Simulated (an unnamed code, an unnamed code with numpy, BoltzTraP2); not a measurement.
# Carriers in CdSiN2 (invented, CuAu-ordered zincblende type), part 2 of 2

How do electrons and holes move in CdSiN2 (invented, CuAu-ordered zincblende type)? Find the band edges, their curvature and the transport coefficients against doping.

unnamed code; DFT PBEsol, scalar-relativistic, plane waves, PAW.

So far, gap on the ground-state mesh (eV): 1.17 in steps 3, 4, 5 and 7.

## Step 8: Transport from the interpolated bands

Boltzmann transport with one relaxation time: doping only moves the chemical potential, and τ drops out of the Seebeck and Hall coefficients.

This step: DFT PBEsol, scalar-relativistic, plane waves, PAW (unnamed code with numpy post-processing).

Numbers from this step:

- hole density-of-states mass at 300 K: 7.12 m_e, all valleys
- electron density-of-states mass at 300 K: 0.232 m_e, all valleys; rough where light
- gap used: 1.170 eV

Rigid bands, constant relaxation time; rows that the mesh does not resolve are left out; y agrees with x. Transport, by row, the first 40 of 46 rows:

| T (K) | doping (cm^-3, + holes) | mu - E_VBM (eV) | S x (uV/K) | S z (uV/K) | sigma/tau x (1/(Ω m s)) | sigma/tau z (1/(Ω m s)) | kappa_e/tau x (W/(m K s)) | kappa_e/tau z (W/(m K s)) | S² sigma/tau x (W/(m K² s)) | S² sigma/tau z (W/(m K² s)) | R_H, B along z (cm³/C) | Lorenz number (1e-8 V²/K²) | conductivity mass (m_e) | minority/majority carriers | mean S with tau ~ 1/DOS (uV/K) |
| --- | --- | --- | --- | --- | --- | --- | --- | --- | --- | --- | --- | --- | --- | --- | --- |
| 300 | -1.00e21 | 2.147 | -9.2 | -12.5 | 5.29e19 | 5.25e19 | 3.87e14 | 3.84e14 | 4.48e9 | 8.25e9 | -0.00624 | 2.44 | 0.534 | 4.10e-37 | 0.9 |
| 300 | -3.00e20 | 1.707 | -18.6 | -23 | 2.40e19 | 1.85e19 | 1.74e14 | 1.35e14 | 8.32e9 | 9.75e9 | -0.0208 | 2.43 | 0.381 | 3.30e-29 | -5.6 |
| 300 | -1.00e20 | 1.461 | -34.8 | -39.6 | 1.04e19 | 6.89e18 | 7.42e13 | 4.93e13 | 1.26e10 | 1.08e10 | -0.0625 | 2.38 | 0.305 | 1.40e-24 | -15.5 |
| 300 | -3.00e19 | 1.308 | -71.3 | -76.6 | 3.72e18 | 2.21e18 | 2.49e13 | 1.50e13 | 1.89e10 | 1.30e10 | -0.209 | 2.24 | 0.263 | 1.70e-21 | -43.3 |
| 300 | -3.00e18 | 1.181 | -216 | -221.1 | 4.17e17 | 2.32e17 | 2.39e12 | 1.37e12 | 1.94e10 | 1.13e10 | -2.09 | 1.93 | 0.238 | 2.30e-18 | -170 |
| 300 | -1.00e18 | 1.146 | -304.8 | -309.8 | 1.41e17 | 7.76e16 | 7.84e11 | 4.49e11 | 1.31e10 | 7.45e9 | -6.26 | 1.87 | 0.236 | 2.60e-17 | -257.3 |
| 300 | -1.00e17 | 1.084 | -500.5 | -505.5 | 1.42e16 | 7.78e15 | 7.76e10 | 4.44e10 | 3.54e9 | 1.99e9 | -62.6 | 1.84 | 0.234 | 2.90e-15 | -452.2 |
| 300 | 1.00e17 | 0.219 | 974.7 | 973.6 | 1.43e15 | 7.73e14 | 8.22e9 | 4.17e9 | 1.36e9 | 7.33e8 | 53.5 | 1.89 | 2.32 | 3.00e-15 | 886.1 |
| 300 | 1.00e18 | 0.1594 | 776.3 | 775.2 | 1.43e16 | 7.73e15 | 8.22e10 | 4.17e10 | 8.64e9 | 4.65e9 | 5.35 | 1.89 | 2.32 | 3.00e-17 | 687.8 |
| 300 | 3.00e18 | 0.131 | 681.7 | 680.6 | 4.30e16 | 2.32e16 | 2.47e11 | 1.25e11 | 2.00e10 | 1.07e10 | 1.78 | 1.89 | 2.32 | 3.30e-18 | 593.2 |
| 300 | 1.00e19 | 0.0998 | 578.1 | 576.9 | 1.43e17 | 7.73e16 | 8.21e11 | 4.17e11 | 4.79e10 | 2.57e10 | 0.535 | 1.89 | 2.32 | 3.00e-19 | 489.8 |
| 300 | 3.00e19 | 0.0711 | 483.9 | 482.5 | 4.29e17 | 2.32e17 | 2.46e12 | 1.25e12 | 1.01e11 | 5.40e10 | 0.178 | 1.89 | 2.33 | 3.30e-20 | 396.1 |
| 300 | 1.00e20 | 0.0391 | 381.9 | 379.7 | 1.42e18 | 7.71e17 | 8.15e12 | 4.17e12 | 2.08e11 | 1.11e11 | 0.0536 | 1.88 | 2.34 | 2.80e-21 | 295.7 |
| 300 | 3.00e20 | 0.0083 | 291.6 | 287.6 | 4.22e18 | 2.29e18 | 2.40e13 | 1.26e13 | 3.59e11 | 1.90e11 | 0.018 | 1.88 | 2.36 | 2.90e-22 | 209.4 |
| 300 | 1.00e21 | -0.0304 | 199.7 | 193 | 1.36e19 | 7.33e18 | 7.67e13 | 4.20e13 | 5.41e11 | 2.73e11 | 0.00539 | 1.89 | 2.45 | 1.90e-23 | 127.8 |
| 600 | -1.00e21 | 2.142 | -19 | -26.9 | 5.26e19 | 5.22e19 | 7.59e14 | 7.60e14 | 1.89e10 | 3.79e10 | -0.00627 | 2.41 | 0.537 | 1.90e-18 | 0.8 |
| 600 | -3.00e20 | 1.7 | -36.9 | -45.5 | 2.37e19 | 1.84e19 | 3.36e14 | 2.65e14 | 3.23e10 | 3.81e10 | -0.021 | 2.37 | 0.385 | 3.30e-14 | -11.4 |
| 600 | -1.00e20 | 1.451 | -68.5 | -77.6 | 1.02e19 | 6.80e18 | 1.35e14 | 9.32e13 | 4.77e10 | 4.09e10 | -0.063 | 2.24 | 0.312 | 1.20e-11 | -34.3 |
| 600 | -3.00e19 | 1.29 | -130.1 | -139.1 | 3.54e18 | 2.16e18 | 4.26e13 | 2.75e13 | 5.98e10 | 4.19e10 | -0.21 | 2.03 | 0.275 | 9.20e-10 | -87.3 |
| 600 | -1.00e19 | 1.198 | -207.3 | -216.1 | 1.25e18 | 7.39e17 | 1.41e13 | 8.89e12 | 5.37e10 | 3.45e10 | -0.631 | 1.91 | 0.261 | 1.60e-8 | -158.2 |
| 600 | -3.00e18 | 1.122 | -303.9 | -312.6 | 3.84e17 | 2.24e17 | 4.19e12 | 2.62e12 | 3.55e10 | 2.19e10 | -2.1 | 1.85 | 0.256 | 2.40e-7 | -252 |
| 600 | -1.00e18 | 1.062 | -396.4 | -405.1 | 1.29e17 | 7.48e16 | 1.39e12 | 8.69e11 | 2.03e10 | 1.23e10 | -6.31 | 1.83 | 0.254 | 2.30e-6 | -343.7 |
| 600 | -1.00e17 | 0.9406 | -593.8 | -602.4 | 1.29e16 | 7.50e15 | 1.40e11 | 8.72e10 | 4.56e9 | 2.72e9 | -63.1 | 1.83 | 0.253 | 2.40e-4 | -540.7 |
| 600 | 1.00e17 | 0.5093 | 1059 | 1059 | 1.17e15 | 6.28e14 | 2.02e10 | 1.15e10 | 1.31e9 | 7.05e8 | 48.8 | 2.91 | 2.84 | 2.40e-4 | 127.3 |
| 600 | 1.00e18 | 0.3902 | 866.4 | 867.5 | 1.17e16 | 6.26e15 | 9.81e10 | 5.42e10 | 8.78e9 | 4.71e9 | 5.09 | 1.41 | 2.85 | 2.40e-6 | 812.9 |
| 600 | 3.00e18 | 0.3334 | 771.8 | 772.9 | 3.51e16 | 1.88e16 | 2.91e11 | 1.61e11 | 2.09e10 | 1.12e10 | 1.7 | 1.39 | 2.85 | 2.70e-7 | 727.9 |
| 600 | 1.00e19 | 0.2711 | 668.1 | 669.2 | 1.17e17 | 6.26e16 | 9.70e11 | 5.36e11 | 5.22e10 | 2.80e10 | 0.509 | 1.39 | 2.85 | 2.40e-8 | 625.4 |
| 600 | 3.00e19 | 0.2142 | 573.5 | 574.6 | 3.50e17 | 1.88e17 | 2.91e12 | 1.61e12 | 1.15e11 | 6.20e10 | 0.17 | 1.39 | 2.85 | 2.60e-9 | 531.1 |
| 600 | 1.00e20 | 0.1514 | 470 | 471.1 | 1.17e18 | 6.24e17 | 9.68e12 | 5.34e12 | 2.57e11 | 1.39e11 | 0.0509 | 1.39 | 2.86 | 2.40e-10 | 428.5 |
| 600 | 3.00e20 | 0.0933 | 376 | 377.3 | 3.48e18 | 1.86e18 | 2.89e13 | 1.60e13 | 4.92e11 | 2.65e11 | 0.0169 | 1.39 | 2.88 | 2.60e-11 | 336.9 |
| 600 | 1.00e21 | 0.0264 | 274.5 | 276.2 | 1.14e19 | 6.08e18 | 9.48e13 | 5.23e13 | 8.56e11 | 4.64e11 | 0.005 | 1.4 | 2.94 | 2.10e-12 | 243.2 |
| 900 | -3.00e20 | 1.689 | -55.3 | -67.8 | 2.33e19 | 1.82e19 | 4.75e14 | 3.86e14 | 7.13e10 | 8.39e10 | -0.0212 | 2.29 | 0.392 | 4.30e-9 | -18.9 |
| 900 | -1.00e20 | 1.434 | -99.7 | -112.4 | 9.76e18 | 6.68e18 | 1.83e14 | 1.33e14 | 9.71e10 | 8.43e10 | -0.0637 | 2.12 | 0.323 | 3.50e-7 | -55.3 |
| 900 | -3.00e19 | 1.259 | -174.6 | -187 | 3.32e18 | 2.11e18 | 5.69e13 | 3.92e13 | 1.01e11 | 7.38e10 | -0.212 | 1.94 | 0.29 | 1.10e-5 | -124.3 |
| 900 | -1.00e19 | 1.146 | -258.7 | -270.9 | 1.16e18 | 7.16e17 | 1.90e13 | 1.29e13 | 7.76e10 | 5.26e10 | -0.637 | 1.86 | 0.278 | 1.40e-4 | -205.2 |
| 900 | -3.00e18 | 1.042 | -357.9 | -370.1 | 3.55e17 | 2.17e17 | 5.84e12 | 3.92e12 | 4.55e10 | 2.97e10 | -2.12 | 1.87 | 0.274 | 0.0018 | -303.3 |
| 900 | -1.00e18 | 0.9552 | -448 | -460.3 | 1.21e17 | 7.36e16 | 2.38e12 | 1.54e12 | 2.43e10 | 1.56e10 | -6.25 | 2.22 | 0.273 | 0.017 | -395 |
| 900 | -1.00e17 | 0.8243 | -526.6 | -545.8 | 2.37e16 | 1.43e16 | 2.72e12 | 1.53e12 | 6.56e9 | 4.27e9 | -30.7 | 12.6 | - | 0.48 | -538.1 |
| 900 | 1.00e17 | 0.7668 | -396.4 | -432.8 | 1.28e16 | 7.65e15 | 4.53e12 | 2.54e12 | 2.01e9 | 1.43e9 | -49.5 | 38.8 | - | 0.48 | -601.3 |
| 900 | 1.00e18 | 0.6371 | 622.7 | 590.8 | 1.25e16 | 6.87e15 | 4.59e12 | 2.76e12 | 4.85e9 | 2.40e9 | -6.57 | 41.7 | 2.7 | 0.017 | -719 |

Mean of the diagonal. Seebeck coefficient against p-type doping:

| p-type doping (cm^-3) | 300 K (μV/K) | 600 K (μV/K) | 900 K (μV/K) |
| --- | --- | --- | --- |
| 1.0e17 | 974 | 1059 | -408 |
| 1.0e18 | 776 | 867 | 612 |
| 3.0e18 | 681 | 772 | 768 |
| 1.0e19 | 578 | 668 | 700 |
| 3.0e19 | 484 | 574 | 608 |
| 1.0e20 | 381 | 470 | 505 |
| 3.0e20 | 290 | 376 | 411 |
| 1.0e21 | 197 | 275 | 307 |

The density of states has structure finer than the step of the table below, so its rows give means over 0.2 eV, whole bins alone (the curve runs from -1.5 to 2.66 eV). Peaks (eV: height): -0.16: 6.96.

Table of density of states by energy, zero at the valence-band maximum; means over each step:

| energy (eV) | density of states (states/eV/cell) |
| --- | --- |
| -1.4 | 1.38 |
| -1.2 | 1.17 |
| -1.0 | 1.03 |
| -0.8 | 0.921 |
| -0.6 | 1.03 |
| -0.4 | 1.82 |
| -0.2 | 4.38 |
| 0.0 | 0.895 |
| 0.2 | 0 |
| 0.4 | 0 |
| 0.6 | 0 |
| 0.8 | 0 |
| 1.0 | 0 |
| 1.2 | 0.00620 |
| 1.4 | 0.0227 |
| 1.6 | 0.0396 |
| 1.8 | 0.0592 |
| 2.0 | 0.0815 |
| 2.2 | 0.113 |
| 2.4 | 0.150 |

The hot, lightly doped rows show conduction by both carriers. Its onset is set by the gap, which a semilocal level does not get right.

Settings: bands on 18×18×12 points, 2391 star functions (5 a point), sums on 105×105×63; no shift of the gap.

The thermal density-of-states mass of electrons, 0.23 mₑ, agrees with 0.22 mₑ from the curvature and the valley count.

## Step 9: The same bands in BoltzTraP2

BoltzTraP2 reads the same dense bands, as an independent check.

This step: DFT PBEsol, scalar-relativistic, plane waves, PAW; rigid bands, constant relaxation time (BoltzTraP2 26.3.1).

Run with:

```console
$ btp2 -vv -n 2 interpolate -m 3 -e -0.1 -E 0.1 boltztrap.boltztrap
$ btp2 -vv -n 2 integrate interpolation.bt2 200:900:200
```

Run time: 4.7 s. Hardware: 2 threads of Arm Neoverse V2, shared host; peak memory 0.45 GiB.

Resolved: 1.6 or more steps of the interpolation mesh to the thermal or Fermi wavevector, and some 400 points in the thermal shell; interpolated between the rows of .condtens and .halltens to the stated doping; y agrees with x. Transport, by row, the first 40 of 48 rows:

| T (K) | doping (cm^-3, + holes) | mu - E_VBM (eV) | S x (uV/K) | S z (uV/K) | sigma/tau x (1/(Ω m s)) | sigma/tau z (1/(Ω m s)) | kappa_e/tau x (W/(m K s)) | kappa_e/tau z (W/(m K s)) | R_H xyz, B along z (cm³/C) | resolved by the mesh |
| --- | --- | --- | --- | --- | --- | --- | --- | --- | --- | --- |
| 200 | -1.00e21 | 2.15 | -24.3 | -12.1 | 5.02e19 | 6.35e19 | 2.36e14 | 2.34e14 | -0.00653 | no |
| 200 | -3.00e20 | 1.706 | -4.4 | 18 | 2.17e19 | 1.78e19 | 1.06e14 | 9.11e13 | -0.022 | no |
| 200 | -1.00e20 | 1.457 | 28 | -72.1 | 9.06e18 | 6.99e18 | 5.15e13 | 3.05e13 | -0.0735 | no |
| 200 | -3.00e19 | 1.308 | -17.2 | -58.1 | 3.25e18 | 2.33e18 | 1.72e13 | 1.02e13 | -0.243 | no |
| 200 | -1.00e19 | 1.24 | -88.6 | -114.6 | 1.76e18 | 7.90e17 | 5.28e12 | 3.24e12 | -0.488 | no |
| 200 | -1.00e18 | 1.167 | -377.7 | -249.4 | 8.32e16 | 8.34e16 | 1.59e11 | 2.80e11 | -10.6 | no |
| 200 | 1.00e18 | 0.0924 | 710.7 | 717.6 | 1.49e16 | 8.12e15 | 6.57e10 | 3.08e10 | 4.02 | yes |
| 200 | 1.00e19 | 0.0526 | 513 | 519.6 | 1.49e17 | 8.13e16 | 6.60e11 | 3.09e11 | 0.402 | yes |
| 200 | 3.00e19 | 0.0332 | 419.6 | 425.7 | 4.46e17 | 2.44e17 | 1.98e12 | 9.27e11 | 0.134 | yes |
| 200 | 1.00e20 | 0.011 | 320.4 | 324.1 | 1.48e18 | 8.20e17 | 6.54e12 | 3.08e12 | 0.0403 | yes |
| 200 | 3.00e20 | -0.0116 | 236.5 | 234.2 | 4.38e18 | 2.48e18 | 1.91e13 | 9.24e12 | 0.0138 | yes |
| 200 | 1.00e21 | -0.043 | 156.1 | 143.2 | 1.42e19 | 8.06e18 | 6.01e13 | 3.11e13 | 0.00479 | no |
| 400 | -1.00e21 | 2.146 | -16.3 | -24.7 | 5.06e19 | 5.52e19 | 5.28e14 | 4.72e14 | -0.00648 | no |
| 400 | -3.00e20 | 1.705 | -25.4 | -18.9 | 2.26e19 | 1.85e19 | 2.47e14 | 1.83e14 | -0.0218 | no |
| 400 | -1.00e20 | 1.456 | -28.2 | -63.9 | 9.93e18 | 7.08e18 | 1.03e14 | 5.58e13 | -0.0658 | no |
| 400 | -3.00e19 | 1.303 | -94.1 | -93.1 | 3.50e18 | 2.25e18 | 3.50e13 | 1.87e13 | -0.219 | no |
| 400 | -1.00e19 | 1.224 | -154.9 | -168.9 | 1.41e18 | 7.79e17 | 9.88e12 | 6.04e12 | -0.586 | no |
| 400 | -1.00e18 | 1.123 | -367.4 | -347 | 1.30e17 | 7.98e16 | 7.10e11 | 6.20e11 | -6.49 | no |
| 400 | 1.00e18 | 0.2334 | 819.7 | 816.6 | 1.31e16 | 7.06e15 | 8.75e10 | 4.88e10 | 4.89 | yes |
| 400 | 1.00e19 | 0.154 | 621.5 | 618.3 | 1.31e17 | 7.06e16 | 8.80e11 | 4.90e11 | 0.489 | yes |
| 400 | 3.00e19 | 0.1159 | 527.1 | 523.9 | 3.94e17 | 2.12e17 | 2.64e12 | 1.47e12 | 0.163 | yes |
| 400 | 1.00e20 | 0.0737 | 424.1 | 420.8 | 1.31e18 | 7.04e17 | 8.76e12 | 4.90e12 | 0.0491 | yes |
| 400 | 3.00e20 | 0.034 | 331.5 | 328 | 3.90e18 | 2.09e18 | 2.60e13 | 1.47e13 | 0.0166 | yes |
| 400 | 1.00e21 | -0.0136 | 233.7 | 230.8 | 1.27e19 | 6.75e18 | 8.39e13 | 4.82e13 | 0.00513 | yes |
| 600 | -1.00e21 | 2.142 | -19.3 | -31.2 | 5.16e19 | 5.29e19 | 7.74e14 | 7.38e14 | -0.00637 | yes |
| 600 | -3.00e20 | 1.7 | -37.7 | -42.1 | 2.34e19 | 1.85e19 | 3.46e14 | 2.64e14 | -0.0212 | no |
| 600 | -1.00e20 | 1.45 | -62.4 | -79.2 | 1.00e19 | 6.82e18 | 1.40e14 | 8.79e13 | -0.064 | no |
| 600 | -3.00e19 | 1.289 | -131.6 | -135.7 | 3.54e18 | 2.17e18 | 4.33e13 | 2.77e13 | -0.21 | no |
| 600 | -1.00e19 | 1.198 | -206.4 | -214.6 | 1.28e18 | 7.54e17 | 1.41e13 | 8.80e12 | -0.615 | no |
| 600 | -1.00e18 | 1.062 | -403.7 | -403.5 | 1.29e17 | 7.68e16 | 1.26e12 | 8.72e11 | -6.26 | no |
| 600 | 1.00e18 | 0.3905 | 866.6 | 867.5 | 1.16e16 | 6.24e15 | 9.61e10 | 5.37e10 | 4.95 | yes |
| 600 | 1.00e19 | 0.2714 | 668.4 | 669.2 | 1.16e17 | 6.24e16 | 9.61e11 | 5.35e11 | 0.495 | yes |
| 600 | 3.00e19 | 0.2144 | 573.8 | 574.7 | 3.49e17 | 1.87e17 | 2.88e12 | 1.60e12 | 0.165 | yes |
| 600 | 1.00e20 | 0.1517 | 470.3 | 471.2 | 1.16e18 | 6.22e17 | 9.60e12 | 5.34e12 | 0.0495 | yes |
| 600 | 3.00e20 | 0.0935 | 376.3 | 377.4 | 3.47e18 | 1.86e18 | 2.87e13 | 1.59e13 | 0.0165 | yes |
| 600 | 1.00e21 | 0.0266 | 274.6 | 276.3 | 1.14e19 | 6.06e18 | 9.42e13 | 5.22e13 | 0.00497 | yes |
| 800 | -1.00e21 | 2.137 | -25.1 | -37.6 | 5.18e19 | 5.22e19 | 1.00e15 | 9.93e14 | -0.00636 | yes |
| 800 | -3.00e20 | 1.694 | -49.7 | -59.9 | 2.34e19 | 1.83e19 | 4.35e14 | 3.46e14 | -0.0211 | no |
| 800 | -1.00e20 | 1.44 | -87.3 | -101.4 | 9.86e18 | 6.68e18 | 1.72e14 | 1.18e14 | -0.0638 | no |
| 800 | -3.00e19 | 1.27 | -160.9 | -170.8 | 3.43e18 | 2.12e18 | 5.22e13 | 3.56e13 | -0.21 | no |

Where its mesh resolves the carriers it lies within 2 µV/K of the own sums, in the mean over directions.

## Step 10: Results

| Property | Result |
| --- | --- |
| gap | 1.170 eV, indirect |
| valence-band maximum | R |
| conduction-band minimum | Γ |
| electron masses (mₑ) | 0.178, 0.178, 0.348 |
| hole masses (mₑ) | 0.973, 3.56, 4.98 |
| hole valleys | 2 |
| Seebeck coefficient at 300 K, p-type 1e19 cm⁻³ (x, y, z) | 578, 578, 577 µV/K |

In words: CdSiN2 (invented, CuAu-ordered zincblende type) has an indirect gap of 1.17 eV at this level, from R to Γ, with conductivity masses of 0.21 mₑ (from the curvature) for electrons and 2.0 mₑ for holes. The conduction valley is anisotropic: its heaviest mass is 2.0 times its lightest. At 1e20 cm⁻³ and 300 K the power factor over τ is larger for holes, by a factor of 15; equal relaxation times are assumed, which favours heavy bands. At low doping and high temperature, carriers excited across this gap cut the Seebeck coefficient and raise the Lorenz number. BoltzTraP2 and the finer own interpolation differ by 0 µV/K in the median over 7 shared points, 2 at most. Between 1e17 and 1e18 cm⁻³ the Seebeck coefficient of holes falls by 198 µV/K, the (k/e) ln 10 = 198 µV/K a decade of a non-degenerate gas. Semilocal functionals usually give gaps that are too small, and light masses that are too light along with them. Spin–orbit coupling is left out, which can shift and split bands of the heavier elements. The structure was built on a prototype and is not known to exist; its stability against other structures was not tested. Heavy hole masses rest on level differences of a few meV, which the changing plane-wave count disturbs at this cutoff; they can be off by a quarter.

[Launcher and loader lines and one remark on files are left out of these logs.]

[Logs are printed without paths, hosts, clocks, repeated set-up lines and the standing remarks that a program may print on its own settings, such as how far it seeks lower states.]

[Hosts, paths, dates, database ids (printed as entryN), source tags and the programs' standing remarks are cut or masked in the printed files.]
